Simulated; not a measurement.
## 2H-MoS2 on Mg(0001): work function and capacitance

Aim: how a film of 2H-MoS2 changes the work function of Mg(0001), and how thick it looks to a field.

Main program and level: unnamed code; plane-wave DFT, PBE-D3(BJ), built-in PAW, in the first sound run; inputs show where later runs differ.

### Step 1. The structure

The cell holds 4 atoms: 4 Mg. Cell: a = 3.180 Å, b = 3.180 Å, c = 25.879 Å, α = 90.0°, β = 90.0°, γ = 120.0°. Vacuum lies along c.

### Step 2. The bare metal

The metal alone, strained to the film's lattice, gives the work function from which the change is counted. The dipole correction removes the false field that a one-sided slab makes across the periodic vacuum, so each face gets a flat vacuum level of its own.

input.yaml reads:

```yaml
crystal:
  lattice:
    - [3.18, 0.0, 0.0]
    - [-1.59, 2.753960784, 0.0]
    - [0.0, 0.0, 25.8785200811]
  atoms:
    - { symbol: Mg, position: [0.33333333, 0.66666667, 0.3477787745] }
    - { symbol: Mg, position: [0.0, 0.0, 0.4492595915] }
    - { symbol: Mg, position: [0.33333333, 0.66666667, 0.5507404085] }
    - { symbol: Mg, position: [0.0, 0.0, 0.6522212255] }
kpoints:
  mp_grid: { grid: [12, 12, 1] }
hamiltonian:
  xc: pbe
  dispersion: d3bj
scf:
  occupations: { method: fermi_dirac, width: 0.1 }
  convergence: { dr2_threshold: 1.0e-09 }
efield:
  axis: 3
  dipole_correction: true
  ramp_position: 0.97
  ramp_width: 0.06
relax:
  f_tol: 0.005
  max_steps: 90
  constraints: [{ sites: [0, 1] }]
output:
  write_potential: true
  write_density: true
  volumetric_format: npy
```

Launch:

```bash
$ dft run input.yaml --threads 4 --pin off --max-ram 8192MiB --backend cpu --events-out ev --progress --plain --runs-dir out
```

Numbers of over 12 decimals in the logs are rounded to 6 here.

What it wrote:

```text
Engine: dft, aarch64-unknown-linux-gnu
Pseudopotentials: kind: paw
Pseudopotential: Mg, paw, valence charge 10, recommended cutoff 420 eV (normal), Mg.paw
Functional definition: PBE
  parameter kappa = 0.804
  parameter beta = 0.066725
  exchange = pbe_x(kappa = kappa, mu = beta*pi^2/3)
  correlation = pbe_c(beta = beta)
Crystal: 4 atoms, lattice volume = 226.634 Å³
Basis set: ecut = 420 eV, 4431 PW (Γ), exchange–correlation on 48×48×360 points (8 copies of the dense FFT grid, shifted against one another)
Bands: 24, of which v1, the nominal top of the filled ones, is band 20 counted from 1 (19 counted from 0)
Symmetry: 6 space group operations
k-points: 19 of 144 (time reversal used)
Non-local potential: Mg, projectors of the file, l = 0: 3, l = 1: 2, l = 2: 1
PAW form: soft (Blöchl's): semilocal exchange-correlation on the pseudo side does not see the compensation charge
PAW one-centre angular grid: Mg, 110 points (default); XC on 64 Gauss nodes
Initial density: superposition of atomic densities (neutral atoms: chi_scale 0, normalization atom), corrected by the library's trained network
Initial wavefunctions: pseudopotential atomic-orbital guess
Functional: x = pbe(κ = 0.804, μ = 0.219515), c = pbe(β = 0.066725)
SCF iter   1: F=—  HF=-7695.524825 eV  |F-HF|=—  |Δ(HF+E_count)|=         —  Δρ=7.41e-4  dr2=5.07e-3  ethr=1.77e-3  p=0.000 e·Å  D=6.07e-14 V/Å  ΔV_dip=-0.00 eV  dr2_dipole=1.82e-7  V_vac-E_F(+/−)=3.79/3.79 eV  ⟨swp⟩=8.2  Hψ=2502  notcnv=0
efield: sawtooth ramp at fractional position 0.9700 (set: `efield.ramp_position`, or a place that a band, a saddle search or an elastic batch's reference lends), width 0.0600; the density the first Hamiltonian is built on has a dipole p = 0.000 e·Å; the dipole correction subtracts the counter field D = 6.07e-14 V/Å, which shifts the + side's vacuum level by -0.00 eV against the − side's; the planar-averaged density in the ramp window peaks in size at 1.6e-5 e/Å³
preconditioner: auto → LDOS  [insulator: Δε(μ)=0.228 eV  Ē_g=4.584 eV  σ=0.100 eV  W_gap=0.52  n_scr=16 (ndim 8)  ℏωp=7.0 eV  f_vac=0.528  D(μ)=2.05/eV (n_scr^D=10)  ε∞_Penn≈3.3  β→1.0]
SCF iter   2: F=—  HF=-7695.525213 eV  |F-HF|=—  |Δ(HF+E_count)|=   3.88e-4  Δρ=2.74e-4  dr2=3.30e-4  ethr=1.27e-5  p=-0.000 e·Å  D=-5.40e-7 V/Å  ΔV_dip=0.00 eV  dr2_dipole=1.81e-7  V_vac-E_F(+/−)=3.82/3.82 eV  ⟨swp⟩=2.1  Hψ=706  notcnv=0
SCF iter   3: F=—  HF=-7695.525251 eV  |F-HF|=—  |Δ(HF+E_count)|=   3.79e-5  Δρ=8.97e-5  dr2=3.86e-5  ethr=8.26e-7  p=0.000 e·Å  D=2.01e-6 V/Å  ΔV_dip=-0.00 eV  dr2_dipole=3.23e-9  V_vac-E_F(+/−)=3.80/3.80 eV  ⟨swp⟩=2.4  Hψ=658  notcnv=0
SCF iter   4: F=—  HF=-7695.525270 eV  |F-HF|=—  |Δ(HF+E_count)|=   1.95e-5  Δρ=2.44e-5  dr2=4.25e-6  ethr=9.65e-8  p=-0.000 e·Å  D=-1.13e-6 V/Å  ΔV_dip=0.00 eV  dr2_dipole=2.87e-9  V_vac-E_F(+/−)=3.79/3.79 eV  ⟨swp⟩=2.0  Hψ=528  notcnv=0
SCF iter   5: F=—  HF=-7695.525275 eV  |F-HF|=—  |Δ(HF+E_count)|=   4.96e-6  Δρ=6.01e-6  dr2=4.10e-7  ethr=1.06e-8  p=0.000 e·Å  D=2.99e-8 V/Å  ΔV_dip=-0.00 eV  dr2_dipole=7.35e-12  V_vac-E_F(+/−)=3.79/3.79 eV  ⟨swp⟩=2.1  Hψ=500  notcnv=0
SCF iter   6: F=—  HF=-7695.525254 eV  |F-HF|=—  |Δ(HF+E_count)|=   2.10e-5  Δρ=1.55e-6  dr2=2.21e-8  ethr=1.02e-9  p=-0.000 e·Å  D=-6.71e-8 V/Å  ΔV_dip=0.00 eV  dr2_dipole=5.19e-11  V_vac-E_F(+/−)=3.79/3.79 eV  ⟨swp⟩=2.1  Hψ=518  notcnv=0
SCF iter   7: F=-7695.525254 eV  HF=-7695.525254 eV  |F-HF|=1.56e-10  |Δ(HF+E_count)|=   8.59e-9  Δρ=2.79e-7  dr2=3.70e-10  ethr=2.50e-12  p=-0.000 e·Å  D=-4.93e-9 V/Å  ΔV_dip=0.00 eV  dr2_dipole=6.90e-14  V_vac-E_F(+/−)=3.79/3.79 eV  ⟨swp⟩=6.5  Hψ=2713  notcnv=0
SCF 1 converged in 7 iterations: F = -7695.525254 eV  dr2 = 3.70e-10
  greatest PAW one-centre occupation: 1.000 electrons in one spin orbital (limit 2), on the Mg atom at site 1 (counted from 0), in its partial waves of l = 0
relax step   1: F+E_penalty+E_count = -7695.52525397 eV  Δ(F+E_penalty+E_count) = +0.000e0 eV  max|allowed force component| = 5.774e-2 eV/Å  Δτ_max = 0.0000 Å  (7 SCF iters, accepted)
Initial density: handed on by an earlier stage of this run
Initial wavefunctions: those handed on with the density
iter 1 solved again at ethr=3.89e-5 eV; its pass at ethr=3.10e-3 eV (dr2=1.56e-2 eV) is discarded
SCF iter   1: F=—  HF=-7695.528905 eV  |F-HF|=—  |Δ(HF+E_count)|=         —  Δρ=6.73e-4  dr2=1.06e-2  ethr=3.89e-5  p=0.000 e·Å  D=5.84e-8 V/Å  ΔV_dip=-0.00 eV  dr2_dipole=5.91e-4  V_vac-E_F(+/−)=3.81/3.81 eV  ⟨swp⟩=2.1  Hψ=1844  notcnv=0
efield: sawtooth ramp at fractional position 0.9700 (set: `efield.ramp_position`, or a place that a band, a saddle search or an elastic batch's reference lends), width 0.0600; the density the first Hamiltonian is built on has a dipole p = 0.000 e·Å; the dipole correction subtracts the counter field D = 5.84e-8 V/Å, which shifts the + side's vacuum level by -0.00 eV against the − side's; the planar-averaged density in the ramp window peaks in size at 1.1e-6 e/Å³
preconditioner: auto → LDOS  [metal: Δε(μ)=0.207 eV  Ē_g=4.602 eV  σ=0.100 eV  W_gap=0.48  n_scr=16 (ndim 8)  ℏωp=7.0 eV  f_vac=0.533  D(μ)=2.13/eV (n_scr^D=10)  β→1.0]
SCF iter   2: F=—  HF=-7695.528454 eV  |F-HF|=—  |Δ(HF+E_count)|=   4.52e-4  Δρ=1.87e-4  dr2=2.41e-4  ethr=2.65e-5  p=0.000 e·Å  D=3.51e-4 V/Å  ΔV_dip=-0.01 eV  dr2_dipole=3.51e-5  V_vac-E_F(+/−)=3.79/3.80 eV  ⟨swp⟩=1.7  Hψ=470  notcnv=0
SCF iter   3: F=—  HF=-7695.528471 eV  |F-HF|=—  |Δ(HF+E_count)|=   1.69e-5  Δρ=5.77e-5  dr2=3.56e-5  ethr=6.03e-7  p=0.000 e·Å  D=2.87e-5 V/Å  ΔV_dip=-0.00 eV  dr2_dipole=2.07e-7  V_vac-E_F(+/−)=3.80/3.80 eV  ⟨swp⟩=2.0  Hψ=547  notcnv=0
SCF iter   4: F=—  HF=-7695.528492 eV  |F-HF|=—  |Δ(HF+E_count)|=   2.16e-5  Δρ=1.08e-5  dr2=5.45e-7  ethr=8.90e-8  p=-0.000 e·Å  D=-1.12e-6 V/Å  ΔV_dip=0.00 eV  dr2_dipole=5.84e-9  V_vac-E_F(+/−)=3.80/3.80 eV  ⟨swp⟩=2.0  Hψ=516  notcnv=0
SCF iter   5: F=—  HF=-7695.528466 eV  |F-HF|=—  |Δ(HF+E_count)|=   2.59e-5  Δρ=2.95e-6  dr2=6.47e-8  ethr=1.36e-9  p=-0.000 e·Å  D=-6.24e-5 V/Å  ΔV_dip=0.00 eV  dr2_dipole=4.75e-9  V_vac-E_F(+/−)=3.80/3.80 eV  ⟨swp⟩=2.4  Hψ=768  notcnv=0
SCF iter   6: F=—  HF=-7695.528466 eV  |F-HF|=—  |Δ(HF+E_count)|=   2.30e-8  Δρ=6.77e-7  dr2=1.60e-9  ethr=1.62e-10  p=-0.000 e·Å  D=-7.87e-5 V/Å  ΔV_dip=0.00 eV  dr2_dipole=1.09e-14  V_vac-E_F(+/−)=3.80/3.80 eV  ⟨swp⟩=2.1  Hψ=806  notcnv=0
SCF iter   7: F=-7695.528466 eV  HF=-7695.528466 eV  |F-HF|=1.82e-12  |Δ(HF+E_count)|=   2.79e-9  Δρ=2.45e-7  dr2=1.54e-10  ethr=2.50e-12  p=-0.000 e·Å  D=-8.34e-5 V/Å  ΔV_dip=0.00 eV  dr2_dipole=7.87e-12  V_vac-E_F(+/−)=3.80/3.80 eV  ⟨swp⟩=8.1  Hψ=2496  notcnv=0
SCF 2 converged in 7 iterations: F = -7695.528466 eV  dr2 = 1.54e-10
  greatest PAW one-centre occupation: 1.000 electrons in one spin orbital (limit 2), on the Mg atom at site 2 (counted from 0), in its partial waves of l = 0
relax step   2: F+E_penalty+E_count = -7695.52846632 eV  Δ(F+E_penalty+E_count) = -3.212e-3 eV  max|allowed force component| = 1.439e-2 eV/Å  Δτ_max = 0.0712 Å  (7 SCF iters, accepted)
SCF iter   1: F=—  HF=-7695.528617 eV  |F-HF|=—  |Δ(HF+E_count)|=         —  Δρ=1.63e-4  dr2=6.98e-4  ethr=1.52e-5  p=-0.000 e·Å  D=-8.33e-5 V/Å  ΔV_dip=0.00 eV  dr2_dipole=1.41e-4  V_vac-E_F(+/−)=3.80/3.80 eV  ⟨swp⟩=3.9  Hψ=1051  notcnv=0
efield: sawtooth ramp at fractional position 0.9700 (set: `efield.ramp_position`, or a place that a band, a saddle search or an elastic batch's reference lends), width 0.0600; the density the first Hamiltonian is built on has a dipole p = -0.000 e·Å; the dipole correction subtracts the counter field D = -8.33e-5 V/Å, which shifts the + side's vacuum level by +0.00 eV against the − side's; the planar-averaged density in the ramp window peaks in size at 1.2e-6 e/Å³
preconditioner: auto → LDOS  [metal: Δε(μ)=0.206 eV  Ē_g=4.604 eV  σ=0.100 eV  W_gap=0.47  n_scr=16 (ndim 8)  ℏωp=7.0 eV  f_vac=0.533  D(μ)=2.16/eV (n_scr^D=10)  β→1.0]
SCF iter   2: F=—  HF=-7695.528606 eV  |F-HF|=—  |Δ(HF+E_count)|=   1.09e-5  Δρ=5.23e-5  dr2=1.52e-4  ethr=1.74e-6  p=0.000 e·Å  D=2.74e-4 V/Å  ΔV_dip=-0.01 eV  dr2_dipole=9.07e-5  V_vac-E_F(+/−)=3.80/3.80 eV  ⟨swp⟩=1.8  Hψ=626  notcnv=0
SCF iter   3: F=—  HF=-7695.528603 eV  |F-HF|=—  |Δ(HF+E_count)|=   3.06e-6  Δρ=1.57e-5  dr2=8.53e-6  ethr=3.81e-7  p=-0.000 e·Å  D=-2.96e-5 V/Å  ΔV_dip=0.00 eV  dr2_dipole=4.34e-6  V_vac-E_F(+/−)=3.80/3.80 eV  ⟨swp⟩=1.4  Hψ=464  notcnv=0
SCF iter   4: F=—  HF=-7695.528618 eV  |F-HF|=—  |Δ(HF+E_count)|=   1.47e-5  Δρ=3.53e-6  dr2=3.00e-7  ethr=2.13e-8  p=-0.000 e·Å  D=-1.39e-4 V/Å  ΔV_dip=0.00 eV  dr2_dipole=8.20e-8  V_vac-E_F(+/−)=3.80/3.80 eV  ⟨swp⟩=2.0  Hψ=517  notcnv=0
SCF iter   5: F=—  HF=-7695.528598 eV  |F-HF|=—  |Δ(HF+E_count)|=   1.96e-5  Δρ=1.04e-6  dr2=1.35e-8  ethr=7.51e-10  p=-0.000 e·Å  D=-1.45e-4 V/Å  ΔV_dip=0.00 eV  dr2_dipole=4.56e-9  V_vac-E_F(+/−)=3.80/3.80 eV  ⟨swp⟩=2.0  Hψ=513  notcnv=0
SCF iter   6: F=—  HF=-7695.528598 eV  |F-HF|=—  |Δ(HF+E_count)|=   7.37e-9  Δρ=3.29e-7  dr2=1.59e-9  ethr=2.50e-12  p=-0.000 e·Å  D=-1.49e-4 V/Å  ΔV_dip=0.00 eV  dr2_dipole=3.86e-10  V_vac-E_F(+/−)=3.80/3.80 eV  ⟨swp⟩=8.4  Hψ=2597  notcnv=0
SCF iter   7: F=-7695.528598 eV  HF=-7695.528598 eV  |F-HF|=1.82e-12  |Δ(HF+E_count)|=  1.09e-10  Δρ=6.57e-8  dr2=3.04e-11  ethr=2.50e-12  p=-0.000 e·Å  D=-1.50e-4 V/Å  ΔV_dip=0.00 eV  dr2_dipole=3.55e-12  V_vac-E_F(+/−)=3.80/3.80 eV  ⟨swp⟩=7.0  Hψ=2167  notcnv=0
SCF 3 converged in 7 iterations: F = -7695.528598 eV  dr2 = 3.04e-11
relax step   3: F+E_penalty+E_count = -7695.52859816 eV  Δ(F+E_penalty+E_count) = -1.318e-4 eV  max|allowed force component| = 1.617e-3 eV/Å  Δτ_max = 0.0200 Å  (7 SCF iters, accepted)
NSCF: frozen V_eff on 19 k-points
the band table was solved once a step of the walk had ended and its energy, with any forces and stress, was formed, with the checks that follow a solve (2476 applications of the Hamiltonian). They found nothing against the state; the energy, forces and stress were not computed again (output.eigenvalues in the input reference)
WARN: The output density's exchange-correlation potential varies sharply where the density is thin. Do not read a vacuum level from v_tot or v_xc, or from such a field of the output density. On a cell that repeats whose density bears no net charge and no dipole along the vacuum's axis use v_es (v_loc + v_h of the components); under efield.dipole_correction with no amplitude use v_es + v_field, which holds any externa [...]
SCF converged after 7 iterations
Free energy (F): -7695.528598 eV
Harris-Foulkes:  -7695.528598 eV  (|F-HF|=1.82e-12)
Internal energy: -7695.459185 eV  (E = F + TS)
E sigma→0 (E₀):  -7695.493891 eV
Entropy (-TS):   -0.069414 eV (-17.353 meV/atom)
Fermi energy:    0.070348 eV
Dipole field:    D = -0.000153 V/Å  (p = -0.000191 e·Å, saw-weighted, corrected)
Work function:   Φ+ = 3.8037 eV   Φ− = 3.7998 eV
Levels:          The Fermi level and band energies are counted from a zero that moves with the ramp; work functions are not
--- Per-component energies (eV) ---
  E_band       = -1652.303925
  E_kinetic    = 298.133216
  E_local      = -32923.435233  (includes V_loc(G=0)·N_el)
  E_nonlocal   = 383.046468
  E_hartree    = 15424.402057
  E_xc         = -112.495690
  E_vxc        = -145.062506  (∫ρ·V_xc dr)
  E_paw        = -1170.419637  (= ΣΔE_a)
  E_vpaw       = -113.790407  (= ΣTr[D̂ρ^β])
  E_aug_tail   = -0.000013  (compensation charges beyond the density's cutoff)
  E_efield     = 0.000000  (sawtooth field / dipole correction)
  E_vefield    = -0.000242  (∫n·V_field dr)
  E_ewald      = 10406.208160
  E_disp       = -0.898513  (pairwise vdW)
  E_smearing   = -0.069414  (= −TS)
  E_closure    = -0.000000  (closes the sum)
  Σ components = -7695.528598   (vs F -7695.528598, Δ=0.00e0)
--- Forces (eV/Å), atoms counted from 1 ---
  atom   1  Mg     0.00000000    -0.00000000     0.03052089
  atom   2  Mg     0.00000000     0.00000000    -0.03144891
  atom   3  Mg    -0.00000000    -0.00000000     0.00161674
  atom   4  Mg     0.00000000     0.00000000    -0.00068896
  max |Σ_I F_I| component: 2.47e-7 eV/Å
--- Band table (eV; the first three rows and the last of 19) ---
  k-point 0: bands = [... 16 lower, -6.5833, -5.7643, -4.4978, -2.7036, -0.9457, 1.2742, 2.8781, 3.7471]
  k-point 1: bands = [... 16 lower, -6.4451, -5.6269, -4.3617, -2.5683, -0.8173, 1.4038, 3.0101, 3.8811]
  k-point 2: bands = [... 16 lower, -6.0317, -5.2164, -3.9550, -2.1645, -0.4322, 1.7875, 3.4013, 4.2800]
  k-point 18: bands = [... 16 lower, -0.2497, -0.2136, -0.2065, 0.4833, 0.4854, 0.4949, 1.6258, 2.3119]
--- Relaxed structure (3 steps of the walk, 3 accepted, 0 SCFs on fresh bases) ---
  F+E_penalty+E_count = -7695.52859816 eV   max|allowed force component| = 1.617e-3 eV/Å
  atoms:
    - { symbol: Mg, position: [0.333333, 0.666667, 0.347779] }
    - { symbol: Mg, position: [-1.8503717008154225e-17, 2.7755575615628914e-17, 0.4492595915] }
    - { symbol: Mg, position: [0.333333, 0.666667, 0.548139] }
    - { symbol: Mg, position: [-1.8503717008154225e-17, 2.7755575615628914e-17, 0.648697] }
```

The job ended after 5.3 s (4 threads of Arm Neoverse V1, shared host; peak memory 0.47 GiB; 20 s of CPU time).

Relaxation path:

```csv
step,energy less that of the first step (eV),largest force component (eV/Å)
1,0.0000,0.0577
2,-0.0032,0.0144
3,-0.0033,0.0016
```

Forces are held to the 6 operations that the run works with; a distortion that breaks them can't arise in this run.

The atoms that moved most (Å):

```csv
atom,dx,dy,dz,length
Mg4,0.000,0.000,-0.091,0.091
Mg3,0.000,0.000,-0.067,0.067
```

The relaxed structure:

```xyz
4
Lattice="3.1800 0.0000 0.0000 -1.5900 2.7540 0.0000 0.0000 0.0000 25.8785" Properties=species:S:1:pos:R:3
Mg    0.0000    1.8360    9.0000
Mg    0.0000    0.0000   11.6262
Mg    0.0000    1.8360   14.1850
Mg    0.0000    0.0000   16.7873
```

Numbers from this step:

```
energy at zero smearing   : -7695.4939 eV
work function, upper face : 3.804 eV
dipole along the normal   : -1.91e-4 e·Å
```

Running mean over 2.626 and then 6.263 Å of the planar mean; the ramp of the sawtooth is left out. Table of electron's electrostatic potential energy less the Fermi level by z:

z (Å), electron's electrostatic potential energy less the Fermi level (eV) and a bar from the least value:
```
      3.5       3.76 ##############################
      4.0       3.68 ##############################
      4.5       3.47 #############################
      5.0       3.04 ###########################
      5.5       2.47 #########################
      6.0       1.84 #######################
      6.5       1.21 ####################
      7.0       0.58 ##################
      7.5      -0.05 ################
      8.0      -0.68 #############
      8.5      -1.31 ###########
      9.0      -1.94 ########
      9.5      -2.57 ######
     10.0      -3.17 ####
     10.5      -3.69 ##
     11.0      -4.02 #
     11.5      -4.14 
     12.0      -4.16 
     12.5      -4.17 
     13.0      -4.18 
     13.5      -4.18 
     14.0      -4.18 
     14.5      -4.13 
     15.0      -3.93 #
     15.5      -3.51 ###
     16.0      -2.95 #####
     16.5      -2.32 #######
     17.0      -1.69 #########
     17.5      -1.07 ############
     18.0      -0.44 ##############
     18.5       0.20 #################
     19.0       0.84 ###################
     19.5       1.48 #####################
     20.0       2.11 ########################
     20.5       2.72 ##########################
     21.0       3.25 ############################
     21.5       3.58 #############################
     22.0       3.72 ##############################
     22.5       3.78 ##############################
```

The relaxation took 3 steps and lowered the energy by 0.0033 eV; the largest force on the free atoms ends at 0.0016 eV/Å.

The work function of the upper face is 3.80 eV.

[end of part 1 of 6]

[Logs are printed without paths, hosts, clocks, repeated set-up lines and the standing remarks that a program may print on its own settings, such as how far it seeks lower states.]

[Hosts, paths, dates, database ids (printed as entryN), source tags and the programs' standing remarks are cut or masked in the printed files.]

[Maps of the electrostatic potential energy from the program leave out the sawtooth potential of an applied field or a dipole correction, so their vacuum need not be flat; planar profiles and work functions include it.]
